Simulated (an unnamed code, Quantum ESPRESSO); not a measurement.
# Mode couplings of SrCa in the L11 ordering in a second program

What λ does ph.x give for SrCa in the L11 ordering, and how does it hang on the broadening? The first relaxation steps of the session are not shown, so no cell shown is the starting entry, unless a step says so.

Method: DFT PBEsol, scalar-relativistic, plane waves, PAW, in the first sound run; inputs show where later runs differ, in the unnamed code and Quantum ESPRESSO 7.5.

The structure was built from a prototype and need not be the compound's stable phase.

### 1. The cell after earlier relaxation steps

The structure is trigonal, space group R-3m (No. 166). Conventional cell: a = 4.029 Å, b = 4.029 Å, c = 19.634 Å, α = 90.00°, β = 90.00°, γ = 120.00°. Nearest to Ca lie 6 Sr at 4.01 Å and 6 Ca at 4.03 Å. Nearest to Sr lie 6 Ca at 4.01 Å and 6 Sr at 4.03 Å. Farther neighbours are not listed.

Structure file:

```cif
data_structure
_symmetry_space_group_name_H-M 'P 1'
_symmetry_Int_Tables_number 1
_cell_length_a 6.9458
_cell_length_b 6.9458
_cell_length_c 6.9458
_cell_angle_alpha 33.716
_cell_angle_beta 33.716
_cell_angle_gamma 33.716
_cell_volume 91.99
loop_
_atom_site_label
_atom_site_type_symbol
_atom_site_fract_x
_atom_site_fract_y
_atom_site_fract_z
_atom_site_occupancy
Ca1 Ca 0.00000 0.00000 0.00000 1
Sr2 Sr 0.50000 0.50000 0.50000 1
```

### 2. Tight relaxation

Phonons are second derivatives about the minimum, so the remaining forces must be small: the thresholds are tightened. Earlier relaxation steps are not shown.

The input, input.yaml:

```yaml
crystal:
  lattice:
    - [5.6777322882, 2.8291007882, 2.8291007882]
    - [2.8291007882, 5.6777322882, 2.8291007882]
    - [2.8291007882, 2.8291007882, 5.6777322882]
  atoms:
    - { symbol: Ca, position: [0.0, 0.0, 0.0] }
    - { symbol: Sr, position: [0.5, 0.5, 0.5] }
kpoints:
  mp_grid: { grid: [9, 9, 9] }
hamiltonian:
  xc: pbesol
scf:
  occupations: { method: methfessel_paxton, width: 0.2 }
output:
  forces: true
  stress: true
  eigenvalues: true
relax:
  adjacent_minimum: "off"
  f_tol: 0.001
  max_steps: 60
  cell: { stress_tol: 0.01 }
```

The run is started by

```bash
dft run input.yaml --threads 4 --pin off --max-ram 8192MiB --backend cpu --events-out ev --progress --plain --runs-dir out
```

Numbers of over 12 decimals in the logs are rounded to 6 here.

What it wrote:

```text
[the first part of the log is left out]
  E_xc         = -303.975590
  E_vxc        = -327.143406  (∫ρ·V_xc dr)
  E_paw        = -3481.271438  (= ΣΔE_a)
  E_vpaw       = -106.486318  (= ΣTr[D̂ρ^β])
  E_aug_tail   = -0.000007  (compensation charges beyond the density's cutoff)
  E_ewald      = -1160.797719
  E_core_change = 0.253142  (= ΣΔE_core)
  E_smearing   = -0.004542  (= −TS)
  E_closure    = 0.000000  (closes the sum)
  Σ components = -5285.894809   (vs F -5285.894809, Δ=0.00e0)
--- Forces (eV/Å), atoms counted from 1 ---
  atom   1  Ca    -0.00000000    -0.00000000    -0.00000000
  atom   2  Sr     0.00000000    -0.00000000     0.00000000
  max |Σ_I F_I| component: 1.01e-28 eV/Å
--- Stress (GPa, compression-positive) ---
        0.009062       0.000026       0.000026
        0.000026       0.009062       0.000026
        0.000026       0.000026       0.009062
  P = ⅓ Tr σ = 0.0091 GPa (0.091 kbar)
--- Band table (eV; the first three rows and the last of 85) ---
  k-point 0: bands = ["-36.6868", "-30.8758", "-17.7651", "-17.7026", "-17.7026", "-12.8993", "-12.7702", "-12.7702", "1.4039", "4.2249", "5.3749", "7.4743", "7.4743", "7.6642"]
  k-point 1: bands = ["-36.6861", "-30.8733", "-17.7638", "-17.7116", "-17.7048", "-12.8948", "-12.8034", "-12.7778", "1.6006", "4.3954", "5.3823", "7.2406", "7.4173", "7.5937"]
  k-point 2: bands = ["-36.6843", "-30.8671", "-17.7604", "-17.7344", "-17.7103", "-12.8863", "-12.8835", "-12.7971", "2.1624", "4.7955", "5.5045", "6.6482", "6.9030", "7.8133"]
  k-point 84: bands = ["-36.6861", "-30.8734", "-17.7628", "-17.7117", "-17.7048", "-12.8986", "-12.8033", "-12.7779", "2.5409", "2.6830", "6.5741", "6.6434", "7.4836", "7.7567"]
--- Relaxed structure (1 steps of the walk, 1 accepted, 1 SCFs on fresh bases) ---
  F+E_penalty+E_count = -5285.89480851 eV   max|allowed force component| = 5.075e-29 eV/Å   (the final SCF, on the basis selected at the relaxed cell)
  cell:  # Å, volume = 91.9877 Å³
    - [5.6777322882, 2.8291007882, 2.8291007882]
    - [2.8291007882, 5.6777322882, 2.8291007882]
    - [2.8291007882, 2.8291007882, 5.6777322882]
  atoms:
    - { symbol: Ca, position: [0.0, 0.0, 0.0] }
    - { symbol: Sr, position: [0.500000, 0.500000, 0.500000] }
```

Elapsed: 3.8 s, on 4 threads of Arm Neoverse V1, shared host; peak memory 0.49 GiB; 14 s of CPU time.

Little changed from the start: no atom moved by 0.005 Å and no cell edge by 0.1 %.

This step gave:

```yaml
pressure: 0.009062 GPa
volume_per_atom: 45.99 Å³
metallic_on_mesh: yes
gap_on_the_k_mesh: 0 eV
```

The largest force is now zero by symmetry and the largest stress component 0.0091 GPa.

### 3. Ground state with pw.x

ph.x needs a tightly converged ground state on the same k mesh; the cell is that of the step before.

This step: DFT PBEsol, scalar-relativistic, plane waves, GBRV ultrasoft pseudopotentials (Quantum ESPRESSO 7.5).

The input, pw.in:

```
&control
   calculation = 'scf'
   prefix = 'x'
   outdir = './tmp'
   pseudo_dir = './pseudo'
   tprnfor = .true.
   tstress = .true.
/
&system
   ibrav = 0
   nat = 2
   ntyp = 2
   ecutwfc = 45.0
   ecutrho = 360.0
   occupations = 'smearing'
   smearing = 'mv'
   degauss = 0.01469973
   nbnd = 20
/
&electrons
   conv_thr = 1.0d-11
   mixing_beta = 0.5
/
ATOMIC_SPECIES
 Ca     40.0780  Ca.upf
 Sr     87.6200  Sr.upf
CELL_PARAMETERS angstrom
     5.677732288    2.829100788    2.829100788
     2.829100788    5.677732288    2.829100788
     2.829100788    2.829100788    5.677732288
ATOMIC_POSITIONS crystal
 Ca     0.000000000   0.000000000   0.000000000
 Sr     0.500000000   0.500000000   0.500000000
K_POINTS automatic
 6 6 6 0 0 0
```

The run is started by

```bash
OMP_NUM_THREADS=1 mpirun -n 4 pw.x -nk 4 -in pw.in > pw.x.log
```

What it wrote:

```text
Program PWSCF v.7.5

     This program is part of the open-source Quantum ESPRESSO suite
     for quantum simulation of materials; please cite
         "P. Giannozzi et al., J. Phys.:Condens. Matter 21 395502 (2009);
         "P. Giannozzi et al., J. Phys.:Condens. Matter 29 465901 (2017);
         "P. Giannozzi et al., J. Chem. Phys. 152 154105 (2020);
     in publications or presentations arising from this work. More details at

     Message from routine setup:
     using ibrav=0 with symmetry is DISCOURAGED, use correct ibrav instead

     G-vector sticks info
     --------------------
     sticks:   dense  smooth     PW     G-vecs:    dense   smooth      PW
     Sum        2733    1369    433                71511    25295    4457

     Using Slab Decomposition

     bravais-lattice index     =            0
     lattice parameter (alat)  =      13.1257  a.u.
     unit-cell volume          =     620.7639 (a.u.)^3
     number of atoms/cell      =            2
     number of atomic types    =            2
     number of electrons       =        20.00
     number of Kohn-Sham states=           20
     kinetic-energy cutoff     =      45.0000  Ry
     charge density cutoff     =     360.0000  Ry
     scf convergence threshold =      1.0E-11
     mixing beta               =       0.5000
     number of iterations used =            8  plain     mixing
     Exchange-correlation= SLA  PW   PSX  PSC
                           (   1   4  10   8   0   0   0)

     celldm(1)=  13.125677  celldm(2)=   0.000000  celldm(3)=   0.000000
     celldm(4)=   0.000000  celldm(5)=   0.000000  celldm(6)=   0.000000

     crystal axes: (cart. coord. in units of alat)
               a(1) = (   0.817433   0.407310   0.407310 )
               a(2) = (   0.407310   0.817433   0.407310 )
               a(3) = (   0.407310   0.407310   0.817433 )

     reciprocal axes: (cart. coord. in units 2 pi/alat)
               b(1) = (  1.829773 -0.608524 -0.608524 )
               b(2) = ( -0.608524  1.829773 -0.608524 )
               b(3) = ( -0.608524 -0.608524  1.829773 )

     PseudoPot. # 1 for Ca read from file:
     ./pseudo/Ca.upf
     Pseudo is Ultrasoft + core correction, Zval = 10.0
     Using radial grid of  845 points,  6 beta functions with:
                l(1) =   0
                l(2) =   0
                l(3) =   1
                l(4) =   1
                l(5) =   2
                l(6) =   2
     Q(r) pseudized with  8 coefficients,  rinner =    1.500   1.500   1.500
                                                       1.500   1.500

     PseudoPot. # 2 for Sr read from file:
     ./pseudo/Sr.upf
     Pseudo is Ultrasoft + core correction, Zval = 10.0
     Using radial grid of  883 points,  6 beta functions with:
                l(1) =   0
                l(2) =   0
                l(3) =   1
                l(4) =   1
                l(5) =   2
                l(6) =   2
     Q(r) pseudized with  6 coefficients,  rinner =    1.400   1.400   1.400
                                                       1.400   1.400

     atomic species   valence    mass     pseudopotential
     Ca               10.00    40.07800     Ca( 1.00)
     Sr               10.00    87.62000     Sr( 1.00)

     12 Sym. Ops., with inversion, found

   Cartesian axes

     site n.     atom                  positions (alat units)
         1        Ca     tau(   1) = (   0.0000000   0.0000000   0.0000000  )
         2        Sr     tau(   2) = (   0.8160269   0.8160269   0.8160269  )

     number of k points=    32  Marzari-Vanderbilt smearing, width (Ry)=  0.0147
                       cart. coord. in units 2pi/alat
        k(    1) = (   0.0000000   0.0000000   0.0000000), wk =   0.0092593
        k(    2) = (  -0.1014207  -0.1014207   0.3049621), wk =   0.0555556
        k(    3) = (  -0.2028413  -0.2028413   0.6099243), wk =   0.0555556
        k(    4) = (   0.3042620   0.3042620  -0.9148864), wk =   0.0277778
        k(    5) = (  -0.2028413   0.2035415   0.2035415), wk =   0.0555556
        k(    6) = (  -0.3042620   0.1021208   0.5085036), wk =   0.1111111
        k(    7) = (   0.2028413   0.6092241  -1.0163071), wk =   0.1111111
        k(    8) = (   0.1014207   0.5078035  -0.7113450), wk =   0.1111111
        k(    9) = (  -0.0000000   0.4063828  -0.4063828), wk =   0.0555556
        k(   10) = (  -0.4056827   0.4070830   0.4070830), wk =   0.0555556
        k(   11) = (   0.1014207   0.9141863  -1.1177278), wk =   0.1111111
        k(   12) = (   0.0000000   0.8127656  -0.8127656), wk =   0.0555556
        k(   13) = (   0.6085240  -0.6106245  -0.6106245), wk =   0.0277778
        k(   14) = (   0.1021208   0.1021208   0.1021208), wk =   0.0185185
        k(   15) = (   0.0007002   0.0007002   0.4070830), wk =   0.0555556
        k(   16) = (   0.5078035   0.5078035  -1.1177278), wk =   0.0555556
[...]
k(   25) = (   0.7106448  -0.9148864  -0.1021208), wk =   0.0555556
        k(   26) = (   0.7106448  -0.5085036  -0.5085036), wk =   0.0555556
        k(   27) = (   0.2042416   0.2042416   0.2042416), wk =   0.0185185
        k(   28) = (   0.7113450   0.7113450  -1.3205691), wk =   0.0555556
        k(   29) = (   0.6099243   0.6099243  -1.0156070), wk =   0.0555556
        k(   30) = (   1.2184483  -0.8134658  -0.8134658), wk =   0.0555556
        k(   31) = (   1.1170276  -0.9148864  -0.5085036), wk =   0.0555556
        k(   32) = (  -0.3063625  -0.3063625  -0.3063625), wk =   0.0092593

     Dense  grid:    71511 G-vectors     FFT dimensions: (  80,  80,  80)

     Smooth grid:    25295 G-vectors     FFT dimensions: (  60,  60,  60)

     Initial potential from superposition of free atoms

     starting charge      19.9641, renormalised to      20.0000

     negative rho (up, down):  6.405E-02 0.000E+00
     Starting wfcs are   23 randomized atomic wfcs

     Self-consistent Calculation

     iteration #  1     ecut=    45.00 Ry     beta= 0.50
     Davidson diagonalization with overlap
     ethr =  1.00E-02,  avg # of iterations =  2.7

     Threshold (ethr) on eigenvalues was too large:
     Diagonalizing with lowered threshold

     Davidson diagonalization with overlap
     ethr =  1.31E-04,  avg # of iterations =  4.4

     negative rho (up, down):  6.472E-02 0.000E+00

     total energy              =    -144.88877834 Ry
     estimated scf accuracy    <       0.03191059 Ry

     iteration #  2     ecut=    45.00 Ry     beta= 0.50
     Davidson diagonalization with overlap
     ethr =  1.60E-04,  avg # of iterations =  2.8

[...]
total energy              =    -144.89842938 Ry
     estimated scf accuracy    <       0.00000401 Ry

     iteration #  6     ecut=    45.00 Ry     beta= 0.50
     Davidson diagonalization with overlap
     ethr =  2.00E-08,  avg # of iterations =  2.5

     negative rho (up, down):  6.635E-02 0.000E+00

     total energy              =    -144.89843026 Ry
     estimated scf accuracy    <       0.00000012 Ry

     iteration #  7     ecut=    45.00 Ry     beta= 0.50
     Davidson diagonalization with overlap
     ethr =  5.89E-10,  avg # of iterations =  3.9

     negative rho (up, down):  6.636E-02 0.000E+00

     total energy              =    -144.89843033 Ry
     estimated scf accuracy    <          4.6E-09 Ry

     iteration #  8     ecut=    45.00 Ry     beta= 0.50
     Davidson diagonalization with overlap
     ethr =  2.31E-11,  avg # of iterations =  2.3

     negative rho (up, down):  6.635E-02 0.000E+00

     total energy              =    -144.89843033 Ry
     estimated scf accuracy    <          1.2E-10 Ry

     iteration #  9     ecut=    45.00 Ry     beta= 0.50
     Davidson diagonalization with overlap
     ethr =  6.01E-13,  avg # of iterations =  2.8

     negative rho (up, down):  6.635E-02 0.000E+00

     End of self-consistent calculation

          k = 0.0000 0.0000 0.0000 (  3171 PWs)   bands (ev):

   -36.6158 -30.8012 -17.6917 -17.6287 -17.6287 -12.8259 -12.6965 -12.6965
     1.4781   4.3005   5.4482   7.5503   7.5503   7.7414   7.7498   7.7498
     8.9889   8.9889  10.2950  10.2950

          k =-0.1014-0.1014 0.3050 (  3141 PWs)   bands (ev):

   -36.6143 -30.7960 -17.6888 -17.6480 -17.6334 -12.8163 -12.7671 -12.7127
     1.9139   4.6596   5.4893   7.0484   7.2471   7.7997   7.8902   7.9201
     8.6024   9.1807   9.9753  10.2886

          k =-0.2028-0.2028 0.6099 (  3161 PWs)   bands (ev):

   -36.6113 -30.7855 -17.6863 -17.6831 -17.6428 -12.9044 -12.7971 -12.7451
     3.0822   5.1989   5.7990   6.2226   6.4599   7.4261   8.0409   8.4238
     8.7702   9.4266   9.7703  10.1032

          k = 0.3043 0.3043-0.9149 (  3168 PWs)   bands (ev):

   -36.6098 -30.7803 -17.7053 -17.6802 -17.6474 -12.9712 -12.7874 -12.7611
     4.4591   4.7384   5.5072   5.9839   6.6675   6.7785   8.0912   8.7024
     9.2538   9.4203  10.0799  10.3054

          k =-0.2028 0.2035 0.2035 (  3145 PWs)   bands (ev):

   -36.6143 -30.7960 -17.6888 -17.6480 -17.6334 -12.8165 -12.7671 -12.7127
     1.9515   4.4881   5.5903   7.0883   7.2007   7.8042   7.8887   7.9276
     8.8137   9.0185  10.0624  10.2199

          k =-0.3043 0.1021 0.5085 (  3165 PWs)   bands (ev):

   -36.6121 -30.7881 -17.6845 -17.6732 -17.6441 -12.8572 -12.8019 -12.7505
     2.7860   4.8400   5.9207   6.4235   6.6458   7.5417   8.1476   8.2047
     8.4825   9.4645   9.8053  10.3491

          k = 0.2028 0.6092-1.0163 (  3165 PWs)   bands (ev):

   -36.6098 -30.7803 -17.6956 -17.6803 -17.6574 -12.9363 -12.7973 -12.7871
     4.1519   5.4037   5.4249   6.1908   6.4513   6.6378   8.1132   8.4819
     9.0003   9.3410   9.9143  10.7449

          k = 0.1014 0.5078-0.7113 (  3167 PWs)   bands (ev):

   -36.6098 -30.7803 -17.6956 -17.6804 -17.6574 -12.9364 -12.7973 -12.7869
     4.0213   5.3611   5.8094   6.1886   6.2445   6.8108   8.0362   8.2543
     8.9618   9.4483  10.1421  10.8772

          k =-0.0000 0.4064-0.4064 (  3152 PWs)   bands (ev):

[...]
8.3454   9.4334   9.9337  10.7145

          k =-0.4057 0.4071 0.4071 (  3182 PWs)   bands (ev):

[...]
9.2891   9.7588   9.7769  10.2559

          k = 0.1014 0.9142-1.1177 (  3170 PWs)   bands (ev):

[...]
9.3913   9.4599  10.0907  10.5275

          k = 0.0000 0.8128-0.8128 (  3162 PWs)   bands (ev):

[...]
9.0537   9.4934  10.2141  10.2586

          k = 0.6085-0.6106-0.6106 (  3156 PWs)   bands (ev):

[...]
9.5122  10.1696  10.2234  11.3235

          k = 0.1021 0.1021 0.1021 (  3150 PWs)   bands (ev):

[...]
8.9003   8.9003  10.1455  10.1455

          k = 0.0007 0.0007 0.4071 (  3149 PWs)   bands (ev):

[...]
8.2580   9.1006   9.7024  10.3085

          k = 0.5078 0.5078-1.1177 (  3167 PWs)   bands (ev):

[...]
8.7553   9.3055  10.0658  10.1039

          k = 0.4064 0.4064-0.8128 (  3173 PWs)   bands (ev):

[...]
k = 0.3050 0.3050-0.5078 (  3171 PWs)   bands (ev):

[...]
k =-0.1007 0.3057 0.3057 (  3160 PWs)   bands (ev):

[...]
k = 0.4064 0.8128-1.2191 (  3167 PWs)   bands (ev):

[...]
k = 0.3050 0.7113-0.9142 (  3162 PWs)   bands (ev):

[...]
k = 0.2035 0.6099-0.6092 (  3175 PWs)   bands (ev):

[...]
k = 0.9135-0.7120-0.7120 (  3179 PWs)   bands (ev):

[...]
k = 0.8121-0.8135-0.4071 (  3173 PWs)   bands (ev):

[...]
k = 0.7106-0.9149-0.1021 (  3158 PWs)   bands (ev):

[...]
9.0543   9.6849   9.8785  10.3009

          k = 0.7106-0.5085-0.5085 (  3162 PWs)   bands (ev):

[...]
9.4971   9.7048  10.2200  10.6191

          k = 0.2042 0.2042 0.2042 (  3167 PWs)   bands (ev):

[...]
8.6889   8.6889   9.8561   9.8561

          k = 0.7113 0.7113-1.3206 (  3153 PWs)   bands (ev):

[...]
8.3128   8.7545   9.6949  10.0354

          k = 0.6099 0.6099-1.0156 (  3158 PWs)   bands (ev):

   -36.6113 -30.7855 -17.6865 -17.6830 -17.6428 -12.9037 -12.7976 -12.7450
     3.6570   4.0597   5.9358   6.1823   6.9678   7.0934   7.8983   8.6558
     8.9428   9.4924  10.0216  10.1533

          k = 1.2184-0.8135-0.8135 (  3158 PWs)   bands (ev):

   -36.6143 -30.7960 -17.6881 -17.6481 -17.6334 -12.8192 -12.7668 -12.7128
     2.6928   3.1076   6.4444   6.7379   7.3976   7.6179   7.9778   8.2103
     8.5797   8.6620   9.7023   9.8904

          k = 1.1170-0.9149-0.5085 (  3170 PWs)   bands (ev):

   -36.6121 -30.7882 -17.6843 -17.6734 -17.6441 -12.8567 -12.8030 -12.7506
     3.4734   3.6797   6.2004   6.3348   7.0517   7.0867   8.1836   8.4865
     8.5207   9.3619   9.8449  10.0471

          k =-0.3064-0.3064-0.3064 (  3152 PWs)   bands (ev):

   -36.6158 -30.8012 -17.6905 -17.6287 -17.6287 -12.8303 -12.6966 -12.6966
     2.5049   2.5183   6.7039   6.7767   7.7150   7.7150   8.1258   8.1258
     8.5339   8.5339   9.7119   9.7119

     the Fermi energy is     5.4106 ev

!    total energy              =    -144.89843033 Ry
     estimated scf accuracy    <          3.2E-12 Ry
     smearing contrib. (-TS)   =      -0.00172947 Ry
     internal energy E=F+TS    =    -144.89670086 Ry

     The total energy is F=E-TS. E is the sum of the following terms:
     one-electron contribution =     -63.06982830 Ry
     hartree contribution      =      33.16166816 Ry
     xc contribution           =     -29.67148201 Ry
     ewald contribution        =     -85.31705870 Ry

     convergence has been achieved in   9 iterations

     negative rho (up, down):  6.635E-02 0.000E+00

     Forces acting on atoms (cartesian axes, Ry/au):

     atom    1 type  1   force =    -0.00000000    0.00000000   -0.00000000
     atom    2 type  2   force =    -0.00000000    0.00000000   -0.00000000

     Total force =     0.000000     Total SCF correction =     0.000000

     Computing stress (Cartesian axis) and pressure

     negative rho (up, down):  6.635E-02 0.000E+00
          total   stress  (Ry/bohr**3)                   (kbar)     P=       -0.09
  -0.00000064   0.00000084   0.00000084           -0.09        0.12        0.12
   0.00000084  -0.00000064   0.00000084            0.12       -0.09        0.12
   0.00000084   0.00000084  -0.00000064            0.12        0.12       -0.09

     Writing all to output data dir ./tmp/x.save/ :
     XML data file, charge density, pseudopotentials, collected wavefunctions

   JOB DONE.
```

This step gave:

```
pressure : -0.009 GPa
```

With these potentials, mesh and smearing the cell is at -0.009 GPa.

(Part 1 of 4 ends here.)

[Logs are printed without paths, hosts, clocks, repeated set-up lines and the standing remarks that a program may print on its own settings, such as how far it seeks lower states.]

[Hosts, paths, dates, database ids (printed as entryN), source tags and the programs' standing remarks are cut or masked in the printed files.]
